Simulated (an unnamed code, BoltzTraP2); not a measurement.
## Strain and the band edges of SiPbN2 (invented, chalcopyrite type)

What does a small strain do to the gap and valleys of SiPbN2 (invented, chalcopyrite type)? The cell was relaxed beforehand at this level; its volume lies 2.9 % over that of the starting entry.

Program: the unnamed code. Level of theory: DFT LDA, scalar-relativistic, plane waves, PAW. Results are calculated unless marked as measured.

### 1. Starting point

It takes space group I-42d (No. 122, tetragonal). Conventional cell: a = 5.359 Å, b = 5.359 Å, c = 7.326 Å, α = 90.00°, β = 90.00°, γ = 90.00°. Nearest to Pb lie 8 N at 2.63 to 3.12 Å and 4 Pb at 3.25 Å and 4 Si at 3.25 Å. Nearest to Si lie 4 N at 1.74 Å and 4 Si at 3.25 Å and 4 Pb at 3.25 Å. N has 2 Si at 1.74 Å and 2 Pb at 2.63 Å nearest. Farther neighbours and most contacts between anions are not listed.

Coordinates:

```xyz
8
Lattice="-2.6797 2.6797 3.6628 2.6797 -2.6797 3.6628 2.6797 2.6797 -3.6628" Properties=species:S:1:pos:R:3 pbc="T T T"
Pb    0.0000    0.0000    0.0000
Pb    0.0000    2.6797    1.8314
Si    0.0000    0.0000    3.6628
Si    2.6797    0.0000    1.8314
N     0.6148   -1.3399    4.5784
N    -0.6148    1.3399    4.5784
N     1.3399    2.0649   -0.9157
N     1.3399    0.6148    2.7471
```

### 2. Tight relaxation

The runs that follow take small differences, which need a base closer to rest than an ordinary relaxation gives.

File input.yaml:

```yaml
crystal:
  lattice:
    - [-2.6797024244, 2.6797024244, 3.6627571958]
    - [2.6797024244, -2.6797024244, 3.6627571958]
    - [2.6797024244, 2.6797024244, -3.6627571958]
  atoms:
    - { symbol: Pb, position: [0.0, 0.0, 0.0] }
    - { symbol: Pb, position: [0.75, 0.25, 0.5] }
    - { symbol: Si, position: [0.5, 0.5, 0.0] }
    - { symbol: Si, position: [0.25, 0.75, 0.5] }
    - { symbol: "N", position: [0.375, 0.7397089492, -0.1352910508] }
    - { symbol: "N", position: [0.875, 0.5102910508, 0.1352910508] }
    - { symbol: "N", position: [0.2602910508, 0.125, 0.6352910508] }
    - { symbol: "N", position: [0.4897089492, 0.625, 0.3647089492] }
kpoints:
  mp_grid: { grid: [10, 10, 10] }
hamiltonian:
  xc: lda
scf:
  occupations: { method: fixed }
output:
  forces: true
  stress: true
  eigenvalues: true
relax:
  adjacent_minimum: "off"
  f_tol: 0.001
  max_steps: 60
  cell: { stress_tol: 0.01 }
```

On the command line:

```
> dft run input.yaml --threads 4 --pin off --max-ram 9216MiB --backend cpu --events-out ev --progress --plain --runs-dir out
```

Numbers of over 12 decimals in the logs are rounded to 6 here.

Log:

```text
Engine: dft, x86_64-unknown-linux-gnu
Pseudopotentials: kind: paw
Pseudopotential: Pb, paw, valence charge 14, recommended cutoff 420 eV (normal), Pb.paw
Pseudopotential: Si, paw, valence charge 4, recommended cutoff 420 eV (normal), Si.paw
Pseudopotential: N, paw, valence charge 5, recommended cutoff 420 eV (normal), N.paw
Functional definition: SPW92
  exchange = slater_x
  correlation = pw_c
[...]
- [2.680192, 2.680192, -3.661153]
  atoms:
    - { symbol: Pb, position: [0, 0, 0] }
    - { symbol: Pb, position: [0.750000, 0.25, 0.5] }
    - { symbol: Si, position: [0.500000, 0.500000, 0] }
    - { symbol: Si, position: [0.25, 0.750000, 0.5] }
    - { symbol: N, position: [0.375000, 0.739751, -0.135249] }
    - { symbol: N, position: [0.875, 0.510249, 0.135249] }
    - { symbol: N, position: [0.260249, 0.125000, 0.635249] }
    - { symbol: N, position: [0.489751, 0.625, 0.364751] }
[key lines of the parts left out:]
SCF converged after 5 iterations
Free energy (F): -25920.987473 eV
Fermi energy:    10.927052 eV
P = ⅓ Tr σ = -0.0023 GPa (-0.023 kbar)
```

Run time: 19 s. Hardware: 4 threads of AMD EPYC 9R45, shared host; peak memory 0.68 GiB; 72 s of CPU time.

Little changed from the start: no atom moved by 0.005 Å and no cell edge by 0.1 %.

Numbers from this step:

| Item | Value |
| --- | --- |
| free energy | -25920.9875 eV |
| pressure | -0.002331 GPa |
| energy per atom | -3240.1234 eV |
| volume per atom | 13.15 Å³ |
| VBM k | 0.3, -0.3000, 0.3 |
| CBM k | 0, 0, 0 |
| gap on the ground-state mesh | 0.2852 eV |
| direct gap on the ground-state mesh | 0.9570 eV |

### 3. Curvature at the band edges

The curvature is taken from levels at small steps around each extremum, in 13 directions and at two step lengths.

File input.yaml:

```yaml
crystal:
  lattice:
    - [-2.680192372, 2.680192372, 3.6611532325]
    - [2.680192372, -2.680192372, 3.6611532325]
    - [2.680192372, 2.680192372, -3.6611532325]
  atoms:
    - { symbol: Pb, position: [0.0, 0.0, 0.0] }
    - { symbol: Pb, position: [0.75, 0.25, 0.5] }
    - { symbol: Si, position: [0.5, 0.5, 0.0] }
    - { symbol: Si, position: [0.25, 0.75, 0.5] }
    - { symbol: "N", position: [0.375, 0.7397510259, -0.1352489741] }
    - { symbol: "N", position: [0.875, 0.5102489741, 0.1352489741] }
    - { symbol: "N", position: [0.2602489741, 0.125, 0.6352489741] }
    - { symbol: "N", position: [0.4897510259, 0.625, 0.3647510259] }
kpoints:
  mp_grid: { grid: [10, 10, 10] }
hamiltonian:
  xc: lda
scf:
  occupations: { method: gaussian, width: 0.01 }
  n_extra_bands: 14
output:
  eigenvalues: true
  eigenstates:
    kpoints:
      - [0.0, 0.0, 0.0]
      - [-0.003412527, 0.003412527, 0.003412527]
      - [0.003412527, -0.003412527, 0.003412527]
      - [0.004661525, 0.004661525, -0.004661525]
      - [0.0, 0.0, 0.004826042]
      - [-0.004826042, 0.004826042, 0.0]
      - [0.000883175, 0.005709217, -0.000883175]
      - [-0.005709217, -0.000883175, 0.005709217]
      [... 151 more points cut here ...]
checkpoint:
  read: start.run
  write: ck
  compress: false
  write_wavefunctions: false
  write_every: 100000
```

Log:

```text
[...]
Crystal: 8 atoms, lattice volume = 105.199 Å³
Basis set: ecut = 420 eV, 2053 PW (Γ)
Bands: 42, of which v1, the nominal top of the filled ones, is band 28 counted from 1 (27 counted from 0)
Symmetry: 8 space group operations
[...]
k-points: 102 of 1000 (time reversal used)
[...]
--- Band table (eV; the first three rows and the last of 102) ---
  k-point 0: bands = [... 24 lower, 8.8649, 8.8649, 9.1059, 10.0627, 11.2122, 14.0351, 14.0351, 16.1629, ... 10 higher]
  k-point 1: bands = [... 24 lower, 8.5820, 9.0214, 9.2191, 10.2832, 11.4108, 13.9596, 14.0113, 15.9206, ... 10 higher]
  k-point 2: bands = [... 24 lower, 8.3851, 8.8383, 10.0468, 10.5491, 11.8380, 13.9626, 14.0620, 15.5717, ... 10 higher]
  k-point 101: bands = [... 24 lower, 9.5466, 9.5466, 10.2821, 10.2821, 13.1037, 13.1037, 13.7189, 13.7189, ... 10 higher]
[key lines of the parts left out:]
SCF converged after 7 iterations
Free energy (F): -25920.987473 eV
Fermi energy:    11.069884 eV
```

It took 9.1 s on 4 threads; peak memory 0.71 GiB; 35 s of CPU time.

This step gave:

| Quantity | Value |
| --- | --- |
| gap | 0.2847 eV |
| least direct gap at the extrema | 0.9458 eV |

Principal masses from central differences at 0.008 and 0.03 1/Å; none where several bands meet, where no mass tensor could be fitted or where the gap at the point is too small for a parabola. Band extrema:

```
      band       point      k1       k2       k3  valleys in the zone  degeneracy  E - E_VBM (eV)  direct gap there (eV)  m1 (m_e)  m2 (m_e)  m3 (m_e)  DOS mass of one valley (m_e)  conductivity mass (m_e)  non-parabolicity (1/eV)
conduction           Γ       0        0        0                    1           1          0.2847                  1.149     0.172     0.502     0.502                         0.351                    0.306                        -
   valence  Γ-S_0 0.77  0.2959  -0.2959   0.2959                    4           1               0                 0.9458     0.246     0.669      1.86                         0.674                    0.492                        -
   valence    Γ-M 0.74  0.3687   0.3687  -0.3687                    2           1         -0.2508                  2.603      0.74      2.61      2.61                          1.71                     1.42                        -
```

The refined gap is 0.285 eV, within a few meV of the value on the ground-state mesh. Spin–orbit coupling is left out, and with these heavy atoms it can move the edges and change the masses.

### 4. Strained cell: uniform, +0.5 %

Uniform scaling of the cell gives the volume potentials and the stiffness against it.

The cell differs from the one that the last finished run ended in (a 5.270 → 5.296 Å, b 5.270 → 5.296 Å, c 5.270 → 5.296 Å).

File input.yaml:

```yaml
crystal:
  lattice:
    - [-2.6935933339, 2.6935933339, 3.6794589986]
    - [2.6935933339, -2.6935933339, 3.6794589986]
    - [2.6935933339, 2.6935933339, -3.6794589986]
  atoms:
    - { symbol: Pb, position: [0.0, 0.0, 0.0] }
    - { symbol: Pb, position: [0.75, 0.25, 0.5] }
    - { symbol: Si, position: [0.5, 0.5, 0.0] }
    - { symbol: Si, position: [0.25, 0.75, 0.5] }
    - { symbol: "N", position: [0.375, 0.7397510259, -0.1352489741] }
    - { symbol: "N", position: [0.875, 0.5102489741, 0.1352489741] }
    - { symbol: "N", position: [0.2602489741, 0.125, 0.6352489741] }
    - { symbol: "N", position: [0.4897510259, 0.625, 0.3647510259] }
kpoints:
  mp_grid: { grid: [8, 8, 8] }
hamiltonian:
  xc: lda
scf:
  occupations: { method: gaussian, width: 0.01 }
  n_extra_bands: 9
output:
  forces: true
  stress: true
  eigenvalues: true
  eigenstates:
    kpoints:
      - [0.0, 0.0, 0.0]
      - [-0.295939357, 0.295939357, -0.295939357]
      - [-0.295939357, 0.295939357, 0.295939357]
  write_potential: true
  volumetric_format: npy
relax:
  adjacent_minimum: "off"
  f_tol: 0.002
  max_steps: 30
```

Log:

```text
[...]
atoms:
    - { symbol: Pb, position: [0, 0, 0] }
    - { symbol: Pb, position: [0.75, 0.250000, 0.5] }
    - { symbol: Si, position: [0.5, 0.5, 0] }
    - { symbol: Si, position: [0.250000, 0.75, 0.5] }
    - { symbol: N, position: [0.375, 0.738452, -0.136548] }
    - { symbol: N, position: [0.875, 0.511548, 0.136548] }
    - { symbol: N, position: [0.261548, 0.125, 0.636548] }
    - { symbol: N, position: [0.488452, 0.625, 0.363452] }
[key lines of the parts left out:]
SCF converged after 6 iterations
Free energy (F): -25920.975554 eV
Fermi energy:    10.810012 eV
P = ⅓ Tr σ = -2.3659 GPa (-23.659 kbar)
```

Wall time 7.8 s (4 threads); peak memory 0.57 GiB.

Step by step:

```
step  energy less that of the first step (eV)  largest force component (eV/Å)
   1                                   0.0000                          0.0677
   2                                  -0.0006                          0.0390
   3                                  -0.0010                          0.0004
```

Forces are held to the 8 operations that the run works with; a distortion that breaks them can't arise in this run.

Final coordinates:

```cif
data_structure
_symmetry_space_group_name_H-M 'P 1'
_symmetry_Int_Tables_number 1
_cell_length_a 5.2962
_cell_length_b 5.2962
_cell_length_c 5.2962
_cell_angle_alpha 118.860
_cell_angle_beta 118.860
_cell_angle_gamma 91.987
_cell_volume 106.78
loop_
_atom_site_label
_atom_site_type_symbol
_atom_site_fract_x
_atom_site_fract_y
_atom_site_fract_z
_atom_site_occupancy
Pb1 Pb 0.00000 0.00000 0.00000 1
Pb2 Pb 0.75000 0.25000 0.50000 1
Si3 Si 0.50000 0.50000 0.00000 1
Si4 Si 0.25000 0.75000 0.50000 1
N5 N 0.37500 0.73845 0.86345 1
N6 N 0.87500 0.51155 0.13655 1
N7 N 0.26155 0.12500 0.63655 1
N8 N 0.48845 0.62500 0.36345 1
```

From the run's Fermi level; bands 1 to 28 are filled. Levels at the listed points:

```
     k1      k2       k3  band 26 (eV)  band 27 (eV)  band 28 (eV)  band 29 (eV)  band 30 (eV)  band 31 (eV)
      0       0        0        -2.144        -1.917       -0.9858        0.1697         2.917         2.917
-0.2959  0.2959  -0.2959        -1.845        -1.063       -0.1376        0.8088         2.445         3.268
-0.2959  0.2959   0.2959        -1.845        -1.063       -0.1376        0.8088         2.445         3.268
```

The pressure is -2.37 GPa.

### 5. Strained cell: uniform, -0.5 %

The opposite sign, so that central differences cancel the even orders.

The cell differs from the one that the last finished run ended in (a 5.296 → 5.243 Å, b 5.296 → 5.243 Å, c 5.296 → 5.243 Å).

input.yaml, as its differences from that of step 4:

```diff
@@ -2,5 +2,5 @@
   lattice:
-    - [-2.6935933339, 2.6935933339, 3.6794589986]
-    - [2.6935933339, -2.6935933339, 3.6794589986]
-    - [2.6935933339, 2.6935933339, -3.6794589986]
+    - [-2.6667914101, 2.6667914101, 3.6428474663]
+    - [2.6667914101, -2.6667914101, 3.6428474663]
+    - [2.6667914101, 2.6667914101, -3.6428474663]
   atoms:
```

Log:

```text
[...]
Crystal: 8 atoms, lattice volume = 103.628 Å³
Basis set: ecut = 420 eV, 2029 PW (Γ)
Bands: 37, of which v1, the nominal top of the filled ones, is band 28 counted from 1 (27 counted from 0)
Symmetry: 8 space group operations
[...]
k-points: 59 of 512 (time reversal used)
[...]
atoms:
    - { symbol: Pb, position: [0, 0, 0] }
    - { symbol: Pb, position: [0.750000, 0.250000, 0.500000] }
    - { symbol: Si, position: [0.500000, 0.500000, 0] }
    - { symbol: Si, position: [0.250000, 0.750000, 0.500000] }
    - { symbol: N, position: [0.375000, 0.741035, -0.133965] }
    - { symbol: N, position: [0.875, 0.508965, 0.133965] }
    - { symbol: N, position: [0.258965, 0.125000, 0.633965] }
    - { symbol: N, position: [0.491035, 0.625, 0.366035] }
[key lines of the parts left out:]
SCF converged after 6 iterations
Free energy (F): -25920.975266 eV
Fermi energy:    11.302956 eV
P = ⅓ Tr σ = 2.5286 GPa (25.286 kbar)
```

Run time: 7.7 s. Hardware: 4 threads; peak memory 0.55 GiB; 29 s of CPU time.

The steps of the relaxation:

```
step  energy less that of the first step (eV)  largest force component (eV/Å)
   1                                   0.0000                          0.0709
   2                                  -0.0006                          0.0416
   3                                  -0.0010                          0.0004
   4                                  -0.0010                          0.0004
```

Forces are held to the 8 operations that the run works with; a distortion that breaks them can't arise in this run.

The relaxed structure:

```xyz
8
Lattice="-2.6668 2.6668 3.6428 2.6668 -2.6668 3.6428 2.6668 2.6668 -3.6428" Properties=species:S:1:pos:R:3 pbc="T T T"
Pb    0.0000    0.0000    0.0000
Pb    0.0000    2.6668    1.8214
Si    0.0000    0.0000    3.6428
Si    2.6668    0.0000    1.8214
N     0.6189   -1.3334    4.5536
N    -0.6189    1.3334    4.5536
N     1.3334    2.0479   -0.9107
N     1.3334    0.6189    2.7321
```

From the run's Fermi level; bands 1 to 28 are filled. Levels at the listed points:

```
     k1      k2       k3  band 26 (eV)  band 27 (eV)  band 28 (eV)  band 29 (eV)  band 30 (eV)  band 31 (eV)
      0       0        0        -2.235         -1.98        -0.996        0.1459         3.046         3.046
-0.2959  0.2959  -0.2959        -1.923        -1.037       -0.1134        0.8299         2.541         3.358
-0.2959  0.2959   0.2959        -1.923        -1.037       -0.1134        0.8299         2.541         3.358
```

The pressure is 2.53 GPa.

### 6. Strained cell: along x, +0.5 %

A stretch along x gives the potentials and stresses for that axis.

The cell differs from the one that the last finished run ended in (a 5.243 → 5.277 Å, b 5.243 → 5.277 Å, c 5.243 → 5.277 Å, α 118.9 → 118.6°).

input.yaml, as its differences from that of step 5:

```diff
@@ -2,5 +2,5 @@
   lattice:
-    - [-2.6667914101, 2.6667914101, 3.6428474663]
-    - [2.6667914101, -2.6667914101, 3.6428474663]
-    - [2.6667914101, 2.6667914101, -3.6428474663]
+    - [-2.6935933339, 2.680192372, 3.6611532325]
+    - [2.6935933339, -2.680192372, 3.6611532325]
+    - [2.6935933339, 2.680192372, -3.6611532325]
   atoms:
```

Log:

```text
[...]
Crystal: 8 atoms, lattice volume = 105.725 Å³
Basis set: ecut = 420 eV, 2069 PW (Γ)
Bands: 37, of which v1, the nominal top of the filled ones, is band 28 counted from 1 (27 counted from 0)
Symmetry: 4 space group operations
[...]
k-points: 95 of 512 (time reversal used)
[...]
atoms:
    - { symbol: Pb, position: [1.4028323910658773e-5, 1.4028323910658778e-5, 0] }
    - { symbol: Pb, position: [0.749986, 0.249986, 0.5] }
    - { symbol: Si, position: [0.499846, 0.499846, 0] }
    - { symbol: Si, position: [0.250154, 0.750154, 0.5] }
    - { symbol: N, position: [0.375000, 0.739319, -0.135681] }
    - { symbol: N, position: [0.875, 0.510681, 0.135681] }
    - { symbol: N, position: [0.260713, 0.125, 0.635713] }
    - { symbol: N, position: [0.489287, 0.625, 0.364287] }
[key lines of the parts left out:]
SCF converged after 6 iterations
Free energy (F): -25920.985135 eV
Fermi energy:    10.978991 eV
P = ⅓ Tr σ = -0.8609 GPa (-8.609 kbar)
```

The job ended after 13 s (4 threads; peak memory 0.66 GiB).

Hardly anything moved in the relaxation; the energy changed by under 0.2 meV an atom.

From the run's Fermi level; bands 1 to 28 are filled. Levels at the listed points:

```
     k1      k2       k3  band 26 (eV)  band 27 (eV)  band 28 (eV)  band 29 (eV)  band 30 (eV)  band 31 (eV)
      0       0        0        -2.173        -1.941       -0.9958        0.1704         2.931         2.966
-0.2959  0.2959  -0.2959        -1.871         -1.06       -0.1497        0.8224         2.464         3.283
-0.2959  0.2959   0.2959        -1.879        -1.069       -0.1384        0.8026         2.471         3.311
```

### 7. Strained cell: along x, -0.5 %

The opposite sign, so that central differences cancel the even orders.

The cell differs from the one that the last finished run ended in (a 5.277 → 5.263 Å, b 5.277 → 5.263 Å, c 5.277 → 5.263 Å, α 118.6 → 119.1°, γ 92.1 → 91.8°).

input.yaml, as its differences from that of step 6:

```diff
@@ -2,5 +2,5 @@
   lattice:
-    - [-2.6935933339, 2.680192372, 3.6611532325]
-    - [2.6935933339, -2.680192372, 3.6611532325]
-    - [2.6935933339, 2.680192372, -3.6611532325]
+    - [-2.6667914101, 2.680192372, 3.6611532325]
+    - [2.6667914101, -2.680192372, 3.6611532325]
+    - [2.6667914101, 2.680192372, -3.6611532325]
   atoms:
```

Log:

```text
[...]
Crystal: 8 atoms, lattice volume = 104.673 Å³
Basis set: ecut = 420 eV, 2049 PW (Γ)
Bands: 37, of which v1, the nominal top of the filled ones, is band 28 counted from 1 (27 counted from 0)
Symmetry: 4 space group operations
[...]
k-points: 95 of 512 (time reversal used)
[...]
atoms:
    - { symbol: Pb, position: [-2.6707474856202946e-5, -2.6707474856202943e-5, 0] }
    - { symbol: Pb, position: [0.750027, 0.250027, 0.500000] }
    - { symbol: Si, position: [0.500158, 0.500158, 0] }
    - { symbol: Si, position: [0.249842, 0.749842, 0.5] }
    - { symbol: N, position: [0.375000, 0.740165, -0.134835] }
    - { symbol: N, position: [0.875000, 0.509835, 0.134835] }
    - { symbol: N, position: [0.259786, 0.125, 0.634786] }
    - { symbol: N, position: [0.490214, 0.625, 0.365214] }
[key lines of the parts left out:]
SCF converged after 7 iterations
Free energy (F): -25920.985138 eV
Fermi energy:    11.134946 eV
P = ⅓ Tr σ = 0.8810 GPa (8.810 kbar)
```

Run time: 15 s. Hardware: 4 threads; peak memory 0.66 GiB; 54 s of CPU time.

Hardly anything moved in the relaxation; the energy changed by under 0.2 meV an atom.

From the run's Fermi level; bands 1 to 28 are filled. Levels at the listed points:

```
     k1      k2       k3  band 26 (eV)  band 27 (eV)  band 28 (eV)  band 29 (eV)  band 30 (eV)  band 31 (eV)
      0       0        0          -2.2         -1.96       -0.9923        0.1405          2.99         3.026
-0.2959  0.2959  -0.2959        -1.901        -1.047       -0.1077        0.8108         2.516         3.338
-0.2959  0.2959   0.2959        -1.894        -1.038       -0.1199        0.8304         2.509         3.309
```

(Part 1 of 2 ends here.)

[Launcher and loader lines and one remark on files are left out of these logs.]

[Logs are printed without paths, hosts, clocks, repeated set-up lines and the standing remarks that a program may print on its own settings, such as how far it seeks lower states.]

[Hosts, paths, dates, database ids (printed as entryN), source tags and the programs' standing remarks are cut or masked in the printed files.]
